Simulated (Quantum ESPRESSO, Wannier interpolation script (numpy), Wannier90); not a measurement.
# 2H CrFI monolayer: intrinsic Hall effects, part 3 of 3

Wanted: a Wannier model of 2H CrFI monolayer with spin–orbit coupling, checked against the run, and its Hall response.

Quantum ESPRESSO and Wannier90; PBE with U = 1.75 eV on Cr, plane waves, spinors with spin–orbit coupling; Wannier interpolation.

So far. Step 3 (Relaxation): Over 13 geometries the lattice constant goes from 3.434 to 3.587 Å and the thickness between the outer atoms from 3.10 to 3.00 Å; the total force ends at 0.0084 eV/Å. Step 4 (SCF on spinors): The run ends ferromagnetic, in the typed pattern.

## (11) Berry-phase sums

Level of this step: Wannier interpolation of PBE+U plane-wave DFT on spinors with spin-orbit coupling, PseudoDojo norm-conserving fully relativistic potentials; rigid bands, intrinsic parts; majority spin along the axis (Wannier interpolation script (numpy)).

The Berry curvature peaks sharply where spin–orbit coupling splits states near the Fermi energy, so the sum is repeated on finer meshes, and a temperature smooths the occupation step.

A script takes Wannier90's subspace and gauge as they are, with no iterations of its own, and reads the exact spin matrices. Pairs of states closer than 0.02 eV are damped in the spin and orbital sums (the key broadening serves the optics alone). Meshes are rounded to multiples of the Wannier mesh, and the results are averaged over the point group, which imposes its zeros and equalities. The cell holds 16.0 Å along the normal, vacuum included. Logs give S/cm of that cell; tables and results give the sheet's conductance, and components with a current or field along the normal have no meaning. The axis is that of the majority spin, which the programs print as a positive magnetization.

Input file berry.in:

```
seed = w
model = wannier90
reduce_mesh = true
fermi_energy = -0.80696
temperature = 300
threads = 4
electrons = 20
moments = -0.000 0.000 3.556  -0.000 0.000 0.030  -0.000 0.000 -0.232
meshes = 55 55 1  110 110 1  170 170 1
outer_window = -23.9 19.81
frozen_window = -23.9 2.19
broadening = 0.05
plane = -0.5 -0.5 -0.0  1 0 0  0 1 0
plane_points = 61
node_window = 0.2
node_mesh = 14
filled_bands = 20
```

Command:

```sh
> python berry.py berry.in
```

The log of the run:

```text
Wannier interpolation of Berry-phase quantities

 bands 94, functions 28, k-points 25 (5 5 1), neighbours 8
 states in the outer window: 87 to 93; frozen: 21 to 23
 subspace: Omega_I = 24.6277 A^2 [...]; least singular value of the projections 3.06e-01; [...]; share on the trial orbitals 0.9458
 total spread 33.9560 A^2
   n      centre (A)                     spread (A^2)
   1    0.0000    0.0000    8.9396     2.8680
   2   -0.0006    0.0004    7.8043     2.7692
   3    0.0000    0.0000    8.3267     0.7269
   4    0.0000    0.0000    8.2550     0.8081
   5    0.0000    0.0021    8.2974     0.7443
   6    0.0000    0.0161    8.2322     0.8608
[...]
sums are averaged over 6 operations of the point group (3 with time reversal)
 Fermi level of the model for 20 electrons at 300 K: -0.7768 eV (+30 meV from the typed one)
 model ready after 1 s

 anomalous Hall conductivity at the Fermi level (S/cm)
   mesh            T = 0: yz          zx          xy    |  T: yz          zx          xy       seconds   points summed
   55   55    1          0.0         0.0      -956.1  |         0.0         0.0      -673.4       1.0      3025
  110  110    1          0.0         0.0      -915.5  |         0.0         0.0      -671.0       0.8      2300
  170  170    1          0.0         0.0      -892.5  |         0.0         0.0      -675.3       1.7      5250
 mesh 55 55 1: spin Hall z:xy x:yz y:zx     324.6      -1.6      -4.1; orbital     650.3     -51.2     181.7; Nernst   0.000   0.000  -0.891
 mesh 110 110 1: spin Hall z:xy x:yz y:zx     323.9      -1.6      -3.7; orbital     650.1     -51.1     182.3; Nernst   0.000   0.000  -0.879
 mesh 170 170 1: spin Hall z:xy x:yz y:zx     325.0      -1.6      -3.7; orbital     649.6     -51.1     181.6; Nernst   0.000   0.000  -0.878
 largest part removed by the averaging on the shifted mesh 55 55 1 (noise of model and mesh): ahc 0, shc 1, ohc 4

 at the Fermi level, T = 300 K: states below 20.000, density of states 1.558 /eV a cell
 anomalous Nernst conductivity yz zx xy (A/(m K)):     0.000     0.000    -0.878
 plasma energies xx yy zz (eV):    0.730    0.730    0.000
 spin moment of the model (muB):    0.000    0.000    4.009
 orbital moment about the atoms (muB):   0.0000   0.0000  -0.1563
 spin Hall conductivity ((hbar/e) S/cm); rows current, columns field
   x        -1.2        0.0        0.0
             0.0        1.2       -1.6
             0.0        3.7        0.0
   y         0.0        1.2        1.6
             1.2        0.0        0.0
            -3.7        0.0        0.0
   z         0.0      325.0        0.0
          -325.0        0.0        0.0
             0.0        0.0        0.0
 orbital (atom-centred) Hall conductivity ((hbar/e) S/cm); rows current, columns field
   x       249.3        0.0        0.0
             0.0     -249.3      -51.1
             0.0     -181.6        0.0
   y         0.0     -249.3       51.1
          -249.3        0.0        0.0
           181.6        0.0        0.0
   z         0.0      649.6        0.0
          -649.6        0.0        0.0
             0.0        0.0        0.0
 Berry curvature dipole D_ab:   0.0000   0.0030   0.0000  -0.0030   0.0000   0.0000   0.0000   0.0000   0.0000

[...]
curvature map on 61 x 61 points: largest |Omega| x y z (A^2)        3.3        3.5      277.0

 touching points of neighbouring bands within 0.2 eV: 0 found (0 s; the search isn't exhaustive)
    k (fractional)              lower band  E-EF (eV)  Chern number

 hybrid Wannier centres of the lowest 20 bands of the model
   normal  place   least direct gap (eV)   Chern number
   b3      0.0          0.031                 -4

 done after 7 s
```

Run time: 7.2 s. Hardware: 4 threads of Arm Neoverse V2, shared host; peak memory 0.19 GiB; 18 s of CPU time.

Counting electrons on the dense mesh moves the Fermi energy by +30 meV from the typed one; the mesh and smearing of the self-consistent run and the miss of the model all enter. All sums of the script use the moved value.

The model follows the run's bands within 1.5 eV of the Fermi energy to 9.4 meV r.m.s. and 32 meV at worst, inside the 50 and 400 meV that were set as limits.

On the meshes from coarse to fine the Hall conductance at 300 K reads -2.779, -2.769 and -2.787 e²/h. The last step changes it by under 1 %, so at the Fermi energy the sum has settled for this model.

On the meshes from coarse to fine the spin Hall component z:xy at 300 K reads 1.340, 1.337 and 1.341 (hbar/e) e²/h. The last step changes it by under 1 %, so at the Fermi energy the sum has settled for this model.

Table of hybrid Wannier centre by k along the second vector; 7 of 20 lines; values in fraction of the first vector:

| k along the second vector | 1 | 2 | 3 | 4 | 5 | 6 | 7 |
| --- | --- | --- | --- | --- | --- | --- | --- |
| 0.00 | 0 | 0.007 | 0.092 | 0.295 | 0.298 | 0.311 | 0.325 |
| 0.05 | 0 | 0.005 | 0.086 | 0.272 | 0.294 | 0.31 | 0.314 |
| 0.10 | 0.003 | 0.08 | 0.234 | 0.292 | 0.303 | 0.311 | 0.324 |
| 0.15 | 0.001 | 0.0130 | 0.151 | 0.247 | 0.292 | 0.311 | 0.324 |
| 0.20 | 0.001 | 0.009 | 0.14 | 0.255 | 0.292 | 0.311 | 0.324 |
| 0.25 | 0.001 | 0.012 | 0.14 | 0.263 | 0.293 | 0.311 | 0.325 |
| 0.30 | 0.001 | 0.015 | 0.143 | 0.269 | 0.295 | 0.311 | 0.326 |
| 0.35 | 0 | 0.017 | 0.15 | 0.271 | 0.296 | 0.31 | 0.326 |
| 0.40 | 0 | 0.016 | 0.156 | 0.271 | 0.298 | 0.31 | 0.326 |
| 0.45 | 0.014 | 0.206 | 0.297 | 0.3 | 0.31 | 0.326 | 0.329 |
| 0.50 | 0.009 | 0.182 | 0.29 | 0.299 | 0.31 | 0.326 | 0.329 |
| 0.55 | 0.003 | 0.155 | 0.279 | 0.296 | 0.305 | 0.31 | 0.327 |
| 0.60 | 0.001 | 0.0590 | 0.205 | 0.275 | 0.299 | 0.309 | 0.326 |
| 0.65 | 0.001 | 0.032 | 0.169 | 0.269 | 0.298 | 0.309 | 0.326 |
| 0.70 | 0.001 | 0.0220 | 0.141 | 0.262 | 0.297 | 0.309 | 0.326 |
| 0.75 | 0.001 | 0.015 | 0.118 | 0.252 | 0.296 | 0.309 | 0.325 |
| 0.80 | 0.002 | 0.01 | 0.095 | 0.235 | 0.295 | 0.309 | 0.324 |
| 0.85 | 0.00100 | 0.00700 | 0.0550 | 0.204 | 0.295 | 0.309 | 0.323 |
| 0.90 | 0.001 | 0.018 | 0.153 | 0.296 | 0.309 | 0.313 | 0.324 |
| 0.95 | 0.001 | 0.0110 | 0.113 | 0.297 | 0.304 | 0.311 | 0.324 |
| 1.00 | 0 | 0.007 | 0.092 | 0.295 | 0.298 | 0.311 | 0.325 |

The flow of the hybrid Wannier centres of the lowest 20 bands gives Chern number -4; the Fermi energy cuts bands, so no quantised response follows.

T = 300 K, mesh [170, 170, 1]. Anomalous Hall conductivity, xy against shift of the Fermi energy, zero at the neutral filling:

| shift of the Fermi energy (eV) | anomalous Hall conductivity, xy (e²/h) |
| --- | --- |
| -1.50 | 0.589 |
| -1.35 | 0.608 |
| -1.20 | 0.631 |
| -1.05 | 0.565 |
| -0.95 | 0.564 |
| -0.80 | 0.546 |
| -0.65 | 0.71 |
| -0.50 | -0.086 |
| -0.35 | -0.677 |
| -0.20 | -1.37 |
| -0.05 | -2.63 |
| 0.00 | -2.79 |
| 0.05 | -2.09 |
| 0.20 | -0.921 |
| 0.35 | -0.595 |
| 0.50 | -0.348 |
| 0.65 | -0.149 |
| 0.80 | -0.036 |
| 0.95 | -0.002 |
| 1.05 | 0 |
| 1.20 | 0 |
| 1.35 | 0 |
| 1.50 | 0 |

T = 300 K, mesh [170, 170, 1]. The spin Hall conductivity, z:xy by shift of the Fermi energy, zero at the neutral filling:

shift of the Fermi energy (eV), spin Hall conductivity, z:xy ((hbar/e) e²/h) and a bar:
```
    -1.50       0.31 #######
    -1.35       0.26 ######
    -1.20       0.28 ######
    -1.05       0.32 #######
    -0.95       0.31 #######
    -0.80       0.24 #####
    -0.65       0.04 #
    -0.50       0.27 ######
    -0.35       0.47 ##########
    -0.20       0.72 ################
    -0.05       1.29 #############################
     0.00       1.34 ##############################
     0.05       1.01 #######################
     0.20       0.46 ##########
     0.35       0.30 #######
     0.50       0.17 ####
     0.65       0.07 ##
     0.80       0.02 
     0.95       0.00 
     1.05       0.00 
     1.20       0.00 
     1.35       0.00 
     1.50       0.00
```

Sign(Ω) log10(1 + |Ω|/Å²), Ω along z of the filled states over k along [1.0, 0.0, 0.0] and k along [0.0, 1.0, 0.0].

Ten even steps from '_' (-0.80) to '@' (1.94), each cell a mean:
```
--==++++==::......::--++++++==::::--####++======++**##++::::
::----==--::..........::--==----::--%%%%::..____....==%%**--
++==--------::::......::----------==####..____________::%%**
**++====------------------------====****==______________--**
****++====--======++++++======--====++****==..__________..++
++****++++========++++**++++========++****++==::________..==
++******++++======++********++======++++******++--..____::++
********++++====++++**********++++====++++++************##**
**++++++++++====++++**************++++==++++++++++**####%%**
--==============++++****++++++++****++++==============--::::
::----------====++++****++++++++++****++++======--------::::
======------======++******++++++++++****++++====--------====
****++==------====++********++++++++********++====------==++
**@@@@**==::::::==++++************************++==--::::--++
++##@@%%++--....::--==++++++++**********++++++++==--......--
--**##%%##++::......--====++++++++++++++++++++++==--......::
::++**####**++--......::--========================--::......
--++**######**++==::..::------======++++========------::..::
++**############**++==----------====++++++++====----------==
**%%%%%%##########%%%%##++==----====++++****++++==------==++
**%%@@%%##**++****##@@@@##++==----==++**********++====--==++
==**####++==------==**##**++==----==******++++******++--::--
```
Columns: k along [1.0, 0.0, 0.0] from -0.5 to 0.5; rows upwards: k along [0.0, 1.0, 0.0] from -0.5 to 0.5.

## (12) Spin Hall conductivity by postw90

postw90 gives one component by its own formula, as a check of size and sign.

Input file w.win:

```
(the same file with)
berry = true
berry_task = shc
shc_method = qiao
berry_kmesh = 50 50 1
shc_alpha = 1
shc_beta = 2
shc_gamma = 3
kubo_adpt_smr = false
kubo_smr_fixed_en_width = 0.02
fermi_energy_min = -1.8070
fermi_energy_max = 0.1930
fermi_energy_step = 0.1
```

Command:

```sh
> OMP_NUM_THREADS=1 mpirun -n 4 postw90.x w > shc.out
```

The log of the run:

```text
[excerpt: banners, tables of k-points and intermediate centres left out]
                                    SYSTEM
                                    ------
                              Lattice Vectors (Ang)
                    a_1     3.586792   0.000000   0.000000
                    a_2    -1.793396   3.106253   0.000000
                    a_3     0.000000   0.000000  15.990000
                   Unit Cell Volume:     178.15230  (Ang^3)
                        Reciprocal-Space Vectors (Ang^-1)
                    b_1     1.751756   1.011377  -0.000000
                    b_2     0.000000   2.022754   0.000000
                    b_3     0.000000  -0.000000   0.392945
 *----------------------------------------------------------------------------*
 |   Site       Fractional Coordinate          Cartesian Coordinate (Ang)     |
 +----------------------------------------------------------------------------+
 | cr   1   0.00000   0.00000   0.52178   |    0.00000   0.00000   8.34320    |
 | f    1   0.33333   0.66667   0.58283   |   -0.00000   2.07084   9.31943    |
 | i    1   0.33333   0.66667   0.39539   |   -0.00000   2.07084   6.32236    |
 *----------------------------------------------------------------------------*
 *-------------------------------- POSTW90 -----------------------------------*
 |  Number of Wannier Functions               :                28             |
 |  Number of electrons per state             :                 1             |
 |  Scissor shift applied to conduction bands :             0.000             |
 |  Number of valence bands                   :       not defined             |
 |  Fermi energy     :      21 steps from   -1.807 to    0.193 eV             |
 |  Output verbosity (1=low, 5=high)          :                 1             |
[... cut ...]
 | Completeness relation is fully satisfied [Eq. (B1), PRB 56, 12847 (1997)]  |
 +----------------------------------------------------------------------------+
 |                  b_k Vectors (Ang^-1) and Weights (Ang^2)                  |
 |                  ----------------------------------------                  |
 |            No.         b_k(x)      b_k(y)      b_k(z)        w_b           |
 |            ---        --------------------------------     --------        |
 +----------------------------------------------------------------------------+
 |                           b_k Directions (Ang^-1)                          |
 |                           -----------------------                          |
 |            No.           x           y           z                         |
 |            ---        --------------------------------                     |
 +----------------------------------------------------------------------------+
 Reading restart information from file w.chk :
 written on   at 02:36:10 ... done
 Reading overlaps from w.mmn in get_AA_R
 Computed and read Wannier centres different. This can happen for guiding_centres=T
 Reading spin matrices from w.spn in get_SS_R : Created
 Reading spin matrices from w.spn in get_SHC_R : Created
 Reading overlaps from w.mmn in get_SHC_R
 Properties calculated in module  b e r r y
   * Spin Hall Conductivity
     Qiao's SHC (Phys.Rev.B 98.214402)
     Fermi energy scan
 Calculation started
   k-points       wall      diff
 Interpolation grid: 50 50 1
 Using fixed smearing
       fixed smearing width    0.020 eV
 Output data files related to Spin Hall conductivity:
   * w-shc-fermiscan.dat
 All done: postw90 exiting
```

T = 0 K, mesh [50, 50, 1]. Table of spin Hall conductivity, z:xy by shift of the Fermi energy, zero at the Fermi energy typed for the model:

| shift of the Fermi energy (eV) | spin Hall conductivity, z:xy ((hbar/e) e²/h) |
| --- | --- |
| -1.000 | 0.317 |
| -0.900 | 0.288 |
| -0.800 | 0.28 |
| -0.700 | -0.021 |
| -0.600 | 0.073 |
| -0.500 | 0.188 |
| -0.400 | 0.396 |
| -0.300 | 0.466 |
| -0.200 | 0.64 |
| -0.100 | 0.89 |
| 0.000 | 1.37 |
| 0.100 | 0.65 |
| 0.200 | 0.472 |
| 0.300 | 0.366 |
| 0.400 | 0.263 |
| 0.500 | 0.186 |
| 0.600 | 0.111 |
| 0.700 | 0.061 |
| 0.800 | 0.019 |
| 0.900 | 0.005 |
| 1.000 | -0.001 |

The scan is centred on the Fermi energy typed for the model. At zero temperature and on this coarse mesh it is a rough check: at zero shift it gives 1.367 against 1.341 from the script's dense sum, whose Fermi energy is moved by +30 meV.

## (13) A check by hand

The log gives -675.3 S/cm for a cell 15.99 Å high. A sheet's conductance is that value times the height: -675.3 S/cm × 15.99×10⁻⁸ cm = -10.798×10⁻⁵ S. One quantum is e²/h = 3.874×10⁻⁵ S, so the sheet carries -2.787 e²/h, whatever the vacuum.

## (14) Summary of results

```
state                                                     : ferromagnetic
anomalous Hall conductivity at 300 K, σ_xy                : -2.787 e²/h
anomalous Nernst conductivity at 300 K                    : -1.4 nA/K, in doubt
spin Hall conductivity z:xy (spin:current,field) at 300 K : 1.341 (hbar/e) e²/h
Wannier functions                                         : 28, miss along the path 9.4 meV r.m.s. near the Fermi energy
index from the hybrid centres                             : Chern number -4
```

What this shows: At 300 K the intrinsic Hall conductivity of the sheet is -2.79 e²/h. The spin Hall conductivity z:xy is 1.34 (hbar/e) e²/h. Within ±1.0 eV this spin Hall component is largest in size, about 1.3, with the Fermi energy shifted by 0.00 eV; away from zero shift the mesh wasn't checked. The flow of the hybrid Wannier centres of the lowest 20 bands gives Chern number -4; the Fermi energy cuts bands, so no quantised response follows. Semilocal functionals can invert narrow gaps falsely. In doubt: the Nernst value (not checked against a second model). A shift of the Fermi energy by ±0.1 eV moves the largest component between -2.79 and -1.38 e²/h, so doping, disorder or another functional can change it much. The curvature is concentrated in small spots (up to 277 Å² on the map), which is why the sums need dense meshes. In the results only the spin Hall component with the spin along the moments is given; where spin–orbit splittings are small, it also hangs on the damping of close pairs (0.02 eV here). Only the intrinsic part is computed; wherever there are carriers, scattering adds side-jump and skew parts of either sign. The typed magnetic state was kept; it was not shown to be the lowest, and a real sample may order otherwise.

[Logs and program files are shortened in this print: banners, set-up blocks, solver, clock and traceback lines can be left out without a mark of their own.]

[Logs are printed without paths, hosts, clocks, repeated set-up lines and the standing remarks that a program may print on its own settings, such as how far it seeks lower states.]

[Hosts, paths, dates, database ids (printed as entryN), source tags and the programs' standing remarks are cut or masked in the printed files.]

[Where a cell is said to come from a database of computed structures, the database is the Materials Project.]

[Lattice constants of own cells that a recipe calls measured were typed without a cited source.]

[This study's Quantum ESPRESSO runs used version 7.5.]
